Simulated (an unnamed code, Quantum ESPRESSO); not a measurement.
# Sc2CCl2 MXene, 1 layer in an electric field, part 3 of 7

Aim: how Sc2CCl2 MXene, 1 layer screens a field along its normal, and what the field does to its bands.

Quantum ESPRESSO 7.5; plane-wave DFT, PBE, GBRV ultrasoft pseudopotentials; geometry and cross-check by the unnamed code with PAW datasets.

So far. Step 3 (SCF with pw.x: no field): The run needed 14 iterations to bring the estimated error under 1e-09 Ry. Step 4 (Potential by pp.x): The vacuum is flat to 0.1 meV/Å, so its level is well defined. Inside the slab the curve depends on the local part of the pseudopotentials; only the vacuum level has a meaning of its own.

## (5) Band structure: no field

A bands run reads the converged density and follows the path given under K_POINTS.

Contents of f0.bands.in:

```
&control
  prefix = 'f0.bands'
  outdir = './out'
  pseudo_dir = './pseudo'
  calculation = 'bands'
  tefield = .true.
  dipfield = .true.
/
&system
  ibrav = 0
  nat = 5
  ntyp = 3
  ecutwfc = 40
  ecutrho = 200
  occupations = 'smearing'
  smearing = 'fd'
  degauss = 0.004
  edir = 3
  emaxpos = 0.97
  eopreg = 0.04
  eamp = 0.0
  nbnd = 26
/
&electrons
  conv_thr = 1e-07
  mixing_beta = 0.4
  electron_maxstep = 120
  mixing_mode = 'local-TF'
/
ATOMIC_SPECIES
  Cl  35.4500  cl_pbe_v1.4.uspp.F.UPF
  Sc  44.9559  sc_pbe_v1.uspp.F.UPF
  C   12.0110  c_pbe_v1.2.uspp.F.UPF
CELL_PARAMETERS angstrom
  3.44543660479831 0.00000000000000 0.00000000000000
  -1.72271830239915 2.98383562688414 -0.00000000000000
  0.00000000000000 -0.00000000000000 23.02912625740000
ATOMIC_POSITIONS crystal
  Cl  0.333333333333 0.666666666667 0.374023181471
  Sc  0.666666666667 0.333333333333 0.446591237779
  C   -0.000000000000 0.000000000000 0.499999845465
  Sc  0.333333333333 0.666666666667 0.553408711050
  Cl  0.666666666667 0.333333333333 0.625977024234
K_POINTS crystal_b
4
  0.0000000000 0.0000000000 0.0000000000 14
  0.5000000000 0.0000000000 0.0000000000 14
  0.3333333333 0.3333333333 0.0000000000 14
  0.0000000000 0.0000000000 0.0000000000 1
```

Command:

```sh
> cp -r out/f0.save out/f0.bands.save
> cp out/f0.xml out/f0.bands.xml
> OMP_NUM_THREADS=1 mpirun -n 4 pw.x -nk 4 -in f0.bands.in > f0.bands.out
```

Output:

```text
[banner, memory and clock lines left out]
Program PWSCF v.7.5 starts

          URL

     Presently no symmetry can be used with electric field

     Atomic positions and unit cell read from directory:
     ./out/f0.bands.save/

     G-vector sticks info

     bravais-lattice index     =            0
     lattice parameter (alat)  =       6.5109  a.u.
     unit-cell volume          =    1597.6926 (a.u.)^3
     number of atoms/cell      =            5
     number of atomic types    =            3
     number of electrons       =        40.00
     number of Kohn-Sham states=           26
     kinetic-energy cutoff     =      40.0000  Ry
     charge density cutoff     =     200.0000  Ry
     Exchange-correlation= SLA  PW   PBE  PBE
                           (   1   4   3   4   0   0   0)

     celldm(1)=   6.510932  celldm(2)=   0.000000  celldm(3)=   0.000000
     celldm(4)=   0.000000  celldm(5)=   0.000000  celldm(6)=   0.000000

     crystal axes: (cart. coord. in units of alat)
               a(1) = (   1.000000   0.000000   0.000000 )
               a(2) = (  -0.500000   0.866025  -0.000000 )
               a(3) = (   0.000000  -0.000000   6.683950 )

     reciprocal axes: (cart. coord. in units 2 pi/alat)
               b(1) = (  1.000000  0.577350  0.000000 )
               b(2) = ( -0.000000  1.154701  0.000000 )
               b(3) = ( -0.000000  0.000000  0.149612 )

     PseudoPot. # 1 for Cl read from file:
     ./pseudo/cl_pbe_v1.4.uspp.F.UPF
     Pseudo is Ultrasoft + core correction, Zval =  7.0
     Generated by new atomic code, or converted to UPF format
     Using radial grid of  909 points,  6 beta functions with:
                l(1) =   0
                l(2) =   0
                l(3) =   1
                l(4) =   1
                l(5) =   2
                l(6) =   2
     Q(r) pseudized with  8 coefficients,  rinner =    1.300   1.300   1.300
                                                       1.300   1.300

     PseudoPot. # 2 for Sc read from file:
     ./pseudo/sc_pbe_v1.uspp.F.UPF
     Pseudo is Ultrasoft + core correction, Zval = 11.0
     Generated by new atomic code, or converted to UPF format
     Using radial grid of  849 points,  6 beta functions with:
                l(1) =   0
                l(2) =   0
                l(3) =   1
                l(4) =   1
                l(5) =   2
                l(6) =   2
     Q(r) pseudized with  6 coefficients,  rinner =    1.200   1.200   1.200
                                                       1.200   1.200

     PseudoPot. # 3 for C  read from file:
     ./pseudo/c_pbe_v1.2.uspp.F.UPF
     Pseudo is Ultrasoft + core correction, Zval =  4.0
     Generated by new atomic code, or converted to UPF format
     Using radial grid of  721 points,  4 beta functions with:
                l(1) =   0
                l(2) =   0
                l(3) =   1
                l(4) =   1
     Q(r) pseudized with  8 coefficients,  rinner =    1.100   1.100   1.100

     atomic species   valence    mass     pseudopotential
     Cl                7.00    35.45000     Cl( 1.00)
     Sc               11.00    44.95590     Sc( 1.00)
     C                 4.00    12.01100     C ( 1.00)

     No symmetry found

   Cartesian axes

     site n.     atom                  positions (alat units)
         1        Cl     tau(   1) = (  -0.0000000   0.5773503   2.4999523  )
         2        Sc     tau(   2) = (   0.5000000   0.2886751   2.9849935  )
         3        C      tau(   3) = (   0.0000000   0.0000000   3.3419740  )
         4        Sc     tau(   4) = (  -0.0000000   0.5773503   3.6989562  )
         5        Cl     tau(   5) = (   0.5000000   0.2886751   4.1839992  )

     number of k points=    43  Fermi-Dirac smearing, width (Ry)=  0.0040
                       cart. coord. in units 2pi/alat
        k(    1) = (   0.0000000   0.0000000   0.0000000), wk =   0.0465116
        k(    2) = (   0.0357143   0.0206197   0.0000000), wk =   0.0465116
        k(    3) = (   0.0714286   0.0412393   0.0000000), wk =   0.0465116
        k(    4) = (   0.1071429   0.0618590   0.0000000), wk =   0.0465116
        k(    5) = (   0.1428571   0.0824786   0.0000000), wk =   0.0465116
        k(    6) = (   0.1785714   0.1030983   0.0000000), wk =   0.0465116
        k(    7) = (   0.2142857   0.1237179   0.0000000), wk =   0.0465116
        k(    8) = (   0.2500000   0.1443376   0.0000000), wk =   0.0465116
        k(    9) = (   0.2857143   0.1649572   0.0000000), wk =   0.0465116
        k(   10) = (   0.3214286   0.1855769   0.0000000), wk =   0.0465116
        k(   11) = (   0.3571429   0.2061965   0.0000000), wk =   0.0465116
        k(   12) = (   0.3928571   0.2268162   0.0000000), wk =   0.0465116
        k(   13) = (   0.4285714   0.2474358   0.0000000), wk =   0.0465116
        k(   14) = (   0.4642857   0.2680555   0.0000000), wk =   0.0465116
        k(   15) = (   0.5000000   0.2886751   0.0000000), wk =   0.0465116
        k(   16) = (   0.4880952   0.3092948   0.0000000), wk =   0.0465116
        k(   17) = (   0.4761905   0.3299144   0.0000000), wk =   0.0465116
        k(   18) = (   0.4642857   0.3505341   0.0000000), wk =   0.0465116
        k(   19) = (   0.4523810   0.3711537   0.0000000), wk =   0.0465116
        k(   20) = (   0.4404762   0.3917734   0.0000000), wk =   0.0465116
        k(   21) = (   0.4285714   0.4123930   0.0000000), wk =   0.0465116
        k(   22) = (   0.4166667   0.4330127   0.0000000), wk =   0.0465116
        k(   23) = (   0.4047619   0.4536324   0.0000000), wk =   0.0465116
        k(   24) = (   0.3928571   0.4742520   0.0000000), wk =   0.0465116
        k(   25) = (   0.3809524   0.4948717   0.0000000), wk =   0.0465116
        k(   26) = (   0.3690476   0.5154913   0.0000000), wk =   0.0465116
        k(   27) = (   0.3571429   0.5361110   0.0000000), wk =   0.0465116
        k(   28) = (   0.3452381   0.5567306   0.0000000), wk =   0.0465116
        k(   29) = (   0.3333333   0.5773503   0.0000000), wk =   0.0465116
        k(   30) = (   0.3095238   0.5361110   0.0000000), wk =   0.0465116
        k(   31) = (   0.2857143   0.4948717   0.0000000), wk =   0.0465116
        k(   32) = (   0.2619048   0.4536324   0.0000000), wk =   0.0465116
        k(   33) = (   0.2380952   0.4123930   0.0000000), wk =   0.0465116
        k(   34) = (   0.2142857   0.3711537   0.0000000), wk =   0.0465116
        k(   35) = (   0.1904762   0.3299144   0.0000000), wk =   0.0465116
        k(   36) = (   0.1666667   0.2886751   0.0000000), wk =   0.0465116
        k(   37) = (   0.1428571   0.2474358   0.0000000), wk =   0.0465116
[...]
k = 0.4643 0.3505 0.0000 (  6792 PWs)   bands (ev):

   -49.2707 -49.2566 -28.1045 -28.0613 -27.9207 -27.9069 -27.8437 -27.8306
   -15.7685 -15.7666  -8.7218  -5.7802  -5.5931  -4.5015  -4.3520  -3.8145
    -3.7935  -2.6483  -1.5117  -1.3383   0.2474   3.0048   3.1765   3.4351
     3.7610   3.7683

          k = 0.4524 0.3712 0.0000 (  6786 PWs)   bands (ev):

   -49.2702 -49.2567 -28.1013 -28.0593 -27.9281 -27.9057 -27.8425 -27.8350
   -15.7634 -15.7616  -8.7134  -5.7480  -5.5730  -4.4876  -4.3501  -3.8827
    -3.8781  -2.6363  -1.5027  -1.4435   0.3900   3.0338   3.0981   3.3752
     3.7625   3.7784

          k = 0.4405 0.3918 0.0000 (  6790 PWs)   bands (ev):

   -49.2696 -49.2568 -28.0973 -28.0568 -27.9369 -27.9043 -27.8416 -27.8402
   -15.7572 -15.7555  -8.7030  -5.7072  -5.5471  -4.4709  -4.3479  -3.9786
    -3.9670  -2.6222  -1.5540  -1.4919   0.5492   3.0128   3.0621   3.3095
     3.7548   3.7641

          k = 0.4286 0.4124 0.0000 (  6794 PWs)   bands (ev):

   -49.2689 -49.2570 -28.0924 -28.0538 -27.9467 -27.9029 -27.8459 -27.8411
   -15.7501 -15.7486  -8.6913  -5.6583  -5.5154  -4.4522  -4.3461  -4.0906
    -4.0642  -2.6061  -1.6643  -1.4798   0.7201   2.9237   3.0849   3.2408
     3.7338   3.7388

          k = 0.4167 0.4330 0.0000 (  6808 PWs)   bands (ev):

   -49.2681 -49.2572 -28.0868 -28.0506 -27.9573 -27.9018 -27.8516 -27.8410
   -15.7424 -15.7411  -8.6785  -5.6018  -5.4778  -4.4332  -4.3474  -4.2092
    -4.1689  -2.5877  -1.7716  -1.4669   0.8995   2.8325   3.0878   3.1837
     3.6963   3.7160

          k = 0.4048 0.4536 0.0000 (  6808 PWs)   bands (ev):

   -49.2672 -49.2574 -28.0804 -28.0473 -27.9683 -27.9013 -27.8566 -27.8414
   -15.7344 -15.7333  -8.6653  -5.5383  -5.4344  -4.4208  -4.3668  -4.3245
    -4.2628  -2.5665  -1.8741  -1.4537   1.0854   2.7404   3.0340   3.1766
     3.6561   3.6884

          k = 0.3929 0.4743 0.0000 (  6808 PWs)   bands (ev):

   -49.2662 -49.2578 -28.0735 -28.0439 -27.9796 -27.9018 -27.8603 -27.8424
   -15.7266 -15.7257  -8.6522  -5.4685  -5.3851  -4.4783  -4.4478  -4.3707
    -4.2993  -2.5418  -1.9710  -1.4408   1.2765   2.6485   2.9455   3.2002
     3.6153   3.6575

          k = 0.3810 0.4949 0.0000 (  6814 PWs)   bands (ev):

   -49.2652 -49.2582 -28.0660 -28.0408 -27.9909 -27.9036 -27.8621 -27.8439
   -15.7194 -15.7186  -8.6399  -5.3935  -5.3305  -4.5933  -4.5622  -4.3578
    -4.3032  -2.5130  -2.0616  -1.4287   1.4712   2.5579   2.8446   3.2350
     3.5755   3.6244

          k = 0.3690 0.5155 0.0000 (  6818 PWs)   bands (ev):

   -49.2642 -49.2588 -28.0581 -28.0382 -28.0020 -27.9061 -27.8620 -27.8459
   -15.7130 -15.7124  -8.6291  -5.3146  -5.2710  -4.7077  -4.6794  -4.3412
    -4.3018  -2.4793  -2.1452  -1.4182   1.6671   2.4706   2.7362   3.2784
     3.5377   3.5896

          k = 0.3571 0.5361 0.0000 (  6800 PWs)   bands (ev):

   -49.2631 -49.2594 -28.0498 -28.0362 -28.0126 -27.9088 -27.8604 -27.8484
   -15.7079 -15.7076  -8.6204  -5.2347  -5.2087  -4.8126  -4.7898  -4.3261
    -4.3004  -2.4404  -2.2212  -1.4098   1.8589   2.3915   2.6226   3.3298
     3.5029   3.5530

          k = 0.3452 0.5567 0.0000 (  6788 PWs)   bands (ev):

   -49.2621 -49.2602 -28.0413 -28.0350 -28.0225 -27.9108 -27.8578 -27.8513
   -15.7046 -15.7044  -8.6147  -5.1619  -5.1500  -4.8976  -4.8831  -4.3140
    -4.3013  -2.3961  -2.2885  -1.4043   2.0272   2.3394   2.5056   3.3870
     3.4732   3.5141

          k = 0.3333 0.5774 0.0000 (  6780 PWs)   bands (ev):

   -49.2612 -49.2610 -28.0347 -28.0347 -28.0294 -27.9115 -27.8546 -27.8545
   -15.7034 -15.7032  -8.6126  -5.1263  -5.1196  -4.9316  -4.9314  -4.3057
    -4.3055  -2.3462  -2.3462  -1.4024   2.0983   2.3868   2.3868   3.4254
     3.4728   3.4728

          k = 0.3095 0.5361 0.0000 (  6804 PWs)   bands (ev):

   -49.2633 -49.2593 -28.0475 -28.0363 -28.0142 -27.9084 -27.8618 -27.8473
   -15.7088 -15.7085  -8.6222  -5.2074  -5.2018  -4.8277  -4.8018  -4.3287
    -4.3009  -2.4288  -2.2311  -1.4110   2.0007   2.1496   2.7207   3.3821
     3.3914   3.6069

          k = 0.2857 0.4949 0.0000 (  6800 PWs)   bands (ev):

   -49.2661 -49.2578 -28.0577 -28.0385 -27.9973 -27.8999 -27.8692 -27.8399
   -15.7259 -15.7256  -8.6539  -5.2879  -5.2778  -4.6448  -4.6110  -4.3729
    -4.3127  -2.4632  -2.0993  -1.4372   1.8772   1.9214   3.0572   3.2834
     3.3664   3.7428

          k = 0.2619 0.4536 0.0000 (  6821 PWs)   bands (ev):

   -49.2695 -49.2568 -28.0627 -28.0387 -27.9821 -27.8879 -27.8753 -27.8330
   -15.7560 -15.7557  -8.7096  -5.3118  -5.2842  -4.4693  -4.4308  -4.4086
    -4.3264  -2.4500  -1.9574  -1.4781   1.7109   1.7746   3.1823   3.3116
     3.3589   3.8317

          k = 0.2381 0.4124 0.0000 (  6829 PWs)   bands (ev):

   -49.2734 -49.2562 -28.0632 -28.0346 -27.9695 -27.8784 -27.8741 -27.8270
   -15.7992 -15.7985  -8.7880  -5.2721  -5.2155  -4.5146  -4.4209  -4.2237
    -4.1939  -2.3952  -1.8131  -1.5254   1.5262   1.6984   3.0887   3.3625
     3.4381   3.8342

          k = 0.2143 0.3712 0.0000 (  6817 PWs)   bands (ev):

   -49.2778 -49.2562 -28.0610 -28.0253 -27.9590 -27.8771 -27.8598 -27.8223
   -15.8545 -15.8525  -8.8850  -5.1688  -5.0795  -4.5747  -4.4943  -4.0181
    -4.0103  -2.3070  -1.6766  -1.5663   1.3760   1.6479   3.0084   3.3641
     3.4283   3.7437

          k = 0.1905 0.3299 0.0000 (  6841 PWs)   bands (ev):

   -49.2825 -49.2566 -28.0592 -28.0108 -27.9481 -27.8717 -27.8461 -27.8188
   -15.9193 -15.9151  -8.9946  -5.0055  -4.9016  -4.6006  -4.5941  -3.8381
    -3.8246  -2.1917  -1.6206  -1.5254   1.2692   1.6198   2.9451   3.3017
     3.3443   3.5994

          k = 0.1667 0.2887 0.0000 (  6849 PWs)   bands (ev):

   -49.2874 -49.2574 -28.0607 -27.9915 -27.9333 -27.8637 -27.8335 -27.8167
   -15.9902 -15.9831  -9.1104  -4.7890  -4.7701  -4.7140  -4.5109  -3.6858
    -3.6531  -2.0529  -1.6374  -1.4098   1.2124   1.6097   2.8864   3.1087
     3.2701   3.4588

          k = 0.1429 0.2474 0.0000 (  6877 PWs)   bands (ev):

   -49.2922 -49.2585 -28.0660 -27.9687 -27.9138 -27.8544 -27.8228 -27.8155
   -16.0633 -16.0525  -9.2264  -4.8469  -4.7301  -4.5289  -4.2768  -3.5589
    -3.5091  -1.8925  -1.6484  -1.2994   1.2081   1.6138   2.7491   2.9824
     3.1367   3.3077

          k = 0.1190 0.2062 0.0000 (  6871 PWs)   bands (ev):

   -49.2967 -49.2597 -28.0739 -27.9438 -27.8916 -27.8448 -27.8173 -27.8123
   -16.1344 -16.1195  -9.3367  -4.9829  -4.6976  -4.2386  -4.0082  -3.4604
    -3.3934  -1.7116  -1.6563  -1.1956   1.2509   1.6297   2.5226   2.9612
     3.0049   3.1846

          k = 0.0952 0.1650 0.0000 (  6873 PWs)   bands (ev):

   -49.3008 -49.2610 -28.0827 -27.9185 -27.8706 -27.8344 -27.8181 -27.8060
   -16.1993 -16.1801  -9.4359  -5.1116  -4.6537  -3.9350  -3.7574  -3.3905
    -3.3020  -1.6682  -1.5120  -1.0974   1.3275   1.6528   2.2964   2.9136
     2.9650   3.0952

          k = 0.0714 0.1237 0.0000 (  6887 PWs)   bands (ev):

   -49.3042 -49.2622 -28.0908 -27.8945 -27.8547 -27.8223 -27.8207 -27.8014
   -16.2543 -16.2310  -9.5189  -5.2232  -4.6030  -3.6407  -3.5544  -3.3452
    -3.2302  -1.6890  -1.2999  -1.0086   1.4193   1.6715   2.1016   2.8771
     2.9723   3.0421

          k = 0.0476 0.0825 0.0000 (  6899 PWs)   bands (ev):

   -49.3068 -49.2631 -28.0973 -27.8730 -27.8452 -27.8249 -27.8099 -27.7988
   -16.2960 -16.2695  -9.5815  -5.3092  -4.5553  -3.4138  -3.3883  -3.3159
    -3.1767  -1.7182  -1.0950  -0.9374   1.5068   1.6637   1.9642   2.8921
     2.9756   3.0245

          k = 0.0238 0.0412 0.0000 (  6907 PWs)   bands (ev):

   -49.3084 -49.2637 -28.1014 -27.8553 -27.8406 -27.8313 -27.8007 -27.7976
   -16.3220 -16.2934  -9.6204  -5.3634  -4.5213  -3.3334  -3.3118  -3.1995
    -3.1445  -1.7469  -0.9373  -0.8920   1.5721   1.6224   1.9021   2.9336
     2.9655   3.0388

          k = 0.0000 0.0000 0.0000 (  6891 PWs)   bands (ev):

   -49.3089 -49.2639 -28.1028 -27.8435 -27.8391 -27.8391 -27.7973 -27.7973
   -16.3309 -16.3015  -9.6336  -5.3818  -4.5090  -3.3071  -3.3071  -3.1344
    -3.1344  -1.7596  -0.8766  -0.8766   1.5971   1.5971   1.8883   2.9592
     2.9592   3.0497

     XML data file, pseudopotentials, collected wavefunctions

[key lines of the parts left out:]
Dipole field         -0.0000 Ry au,
```

Hardware: 4 MPI ranks of Arm Neoverse V1, shared host.

Numbers from this step:

| Property | Result |
| --- | --- |
| valence top, on the run's zero | -0.8766 eV |
| conduction bottom, on the run's zero | 0.02138 eV |

Band numbers count within the set of bands kept for display. The electronic bands at the labelled points (eV, zero at the highest filled level of the SCF mesh; v1 is the highest filled band, c1 the lowest empty one):

```tsv
point	v4	v3	v2	v1	c1	c2	c3	c4
Γ	-2.26	-0.88	0.00	0.00	2.47	2.47	2.76	3.84
halfway	-2.55	-1.08	-0.76	-0.25	1.58	3.26	3.26	3.86
M	-2.80	-1.79	-0.65	-0.28	0.90	3.83	4.18	4.42
halfway	-3.29	-1.71	-0.89	-0.59	1.78	3.71	3.96	4.06
K	-3.43	-1.47	-1.47	-0.53	2.98	3.26	3.26	4.30
halfway	-2.78	-1.18	-0.76	-0.53	2.09	2.49	3.76	3.99
Γ	-2.26	-0.88	0.00	0.00	2.47	2.47	2.76	3.84
```

Along this path the valence top lies at Γ and the conduction bottom at M.

## (6) SCF with pw.x: field 0.1 V/Å

eamp is the field in Hartree atomic units (1 a.u. = 51.42 V/Å). With dipfield on, it is the field in the vacuum beside an isolated sheet. The run starts from the density of the one before.

Contents of f1.in:

```
&control
  prefix = 'f1'
  outdir = './out'
  pseudo_dir = './pseudo'
  calculation = 'scf'
  tprnfor = .true.
  tefield = .true.
  dipfield = .true.
/
&system
  ibrav = 0
  nat = 5
  ntyp = 3
  ecutwfc = 40
  ecutrho = 200
  occupations = 'smearing'
  smearing = 'fd'
  degauss = 0.004
  edir = 3
  emaxpos = 0.97
  eopreg = 0.04
  eamp = 0.00194469
/
&electrons
  conv_thr = 1e-09
  mixing_beta = 0.4
  electron_maxstep = 120
  mixing_mode = 'plain'
  startingpot = 'file'
/
ATOMIC_SPECIES
  Cl  35.4500  cl_pbe_v1.4.uspp.F.UPF
  Sc  44.9559  sc_pbe_v1.uspp.F.UPF
  C   12.0110  c_pbe_v1.2.uspp.F.UPF
CELL_PARAMETERS angstrom
  3.44543660479831 0.00000000000000 0.00000000000000
  -1.72271830239915 2.98383562688414 -0.00000000000000
  0.00000000000000 -0.00000000000000 23.02912625740000
ATOMIC_POSITIONS crystal
  Cl  0.333333333333 0.666666666667 0.374023181471
  Sc  0.666666666667 0.333333333333 0.446591237779
  C   -0.000000000000 0.000000000000 0.499999845465
  Sc  0.333333333333 0.666666666667 0.553408711050
  Cl  0.666666666667 0.333333333333 0.625977024234
K_POINTS automatic
  12 12 1 0 0 0
```

Command:

```sh
> cp -r out/f0.save out/f1.save
> OMP_NUM_THREADS=1 mpirun -n 4 pw.x -nk 4 -in f1.in > f1.out
```

Output:

```text
[banner, memory and clock lines left out]
Program PWSCF v.7.5 starts
[...]
number of electrons       =        40.00
     number of Kohn-Sham states=           24
     kinetic-energy cutoff     =      40.0000  Ry
     charge density cutoff     =     200.0000  Ry
[...]
number of k points=    74  Fermi-Dirac smearing, width (Ry)=  0.0040
[...]
Dense  grid:    76353 G-vectors     FFT dimensions: (  30,  30, 200)
[...]
The initial density is read from file :
[...]
negative rho (up, down):  2.996E-02 0.000E+00
[...]
Starting wfcs are   38 randomized atomic wfcs
[...]
negative rho (up, down):  3.003E-02 0.000E+00
[...]
estimated scf accuracy    <       0.00879875 Ry
[...]
negative rho (up, down):  3.003E-02 0.000E+00
[...]
estimated scf accuracy    <       0.07608806 Ry
[...]
negative rho (up, down):  3.003E-02 0.000E+00
[...]
estimated scf accuracy    <       0.00018547 Ry
[...]
negative rho (up, down):  3.002E-02 0.000E+00
[...]
estimated scf accuracy    <       0.00000633 Ry
[...]
negative rho (up, down):  3.000E-02 0.000E+00
[...]
estimated scf accuracy    <       0.00000329 Ry
[...]
negative rho (up, down):  2.998E-02 0.000E+00
[...]
estimated scf accuracy    <       0.00000082 Ry
[...]
negative rho (up, down):  2.997E-02 0.000E+00
[...]
estimated scf accuracy    <       0.00000094 Ry
[...]
negative rho (up, down):  2.997E-02 0.000E+00
[...]
estimated scf accuracy    <       0.00000016 Ry
[...]
negative rho (up, down):  2.996E-02 0.000E+00
[...]
estimated scf accuracy    <       0.00000002 Ry
[...]
negative rho (up, down):  2.996E-02 0.000E+00
[...]
Computed dipole along edir(3) :
        Dipole                0.0735 Ry au,          0.1868 Debye
        Dipole field          0.0006 Ry au,
        E field amplitude [Ha a.u.]:  1.9447E-03
        Potential amp.        0.1142 Ry
        Total length         41.7780 bohr
[...]
the Fermi energy is    -0.4084 ev
!    total energy              =    -267.29419045 Ry
     estimated scf accuracy    <          7.0E-10 Ry
     smearing contrib. (-TS)   =      -0.00000135 Ry
     internal energy E=F+TS    =    -267.29418910 Ry
[...]
one-electron contribution =   -2011.20690275 Ry
     hartree contribution      =    1007.08491075 Ry
     xc contribution           =     -49.31408555 Ry
     ewald contribution        =     786.14213183 Ry
     electric field correction =      -0.00024337 Ry
     convergence has been achieved in  10 iterations
     negative rho (up, down):  2.996E-02 0.000E+00
[...]
Total force =     0.002889     Total SCF correction =     0.000103
[...]
```

Numbers from this step:

| Property | Result |
| --- | --- |
| free energy | -3636.7227 eV |
| Fermi energy | -0.4084 eV |
| dipole along the normal | 0.03889 e·Å |
| valence top, on the run's zero | -0.8607 eV |
| conduction bottom, on the run's zero | 0.03721 eV |
| gap by band count | 0.8979 eV |

The dipole goes from -0.0000 to 0.0389 e Å, 0.3891 e Å per V/Å.

(Continued in part 4 of 7.)

[Logs are printed without paths, hosts, clocks, repeated set-up lines and the standing remarks that a program may print on its own settings, such as how far it seeks lower states.]

[Hosts, paths, dates, database ids (printed as entryN), source tags and the programs' standing remarks are cut or masked in the printed files.]

[Maps of the electrostatic potential energy from the unnamed code leave out the sawtooth potential of an applied field or a dipole correction, so their vacuum need not be flat; planar profiles and work functions include it.]
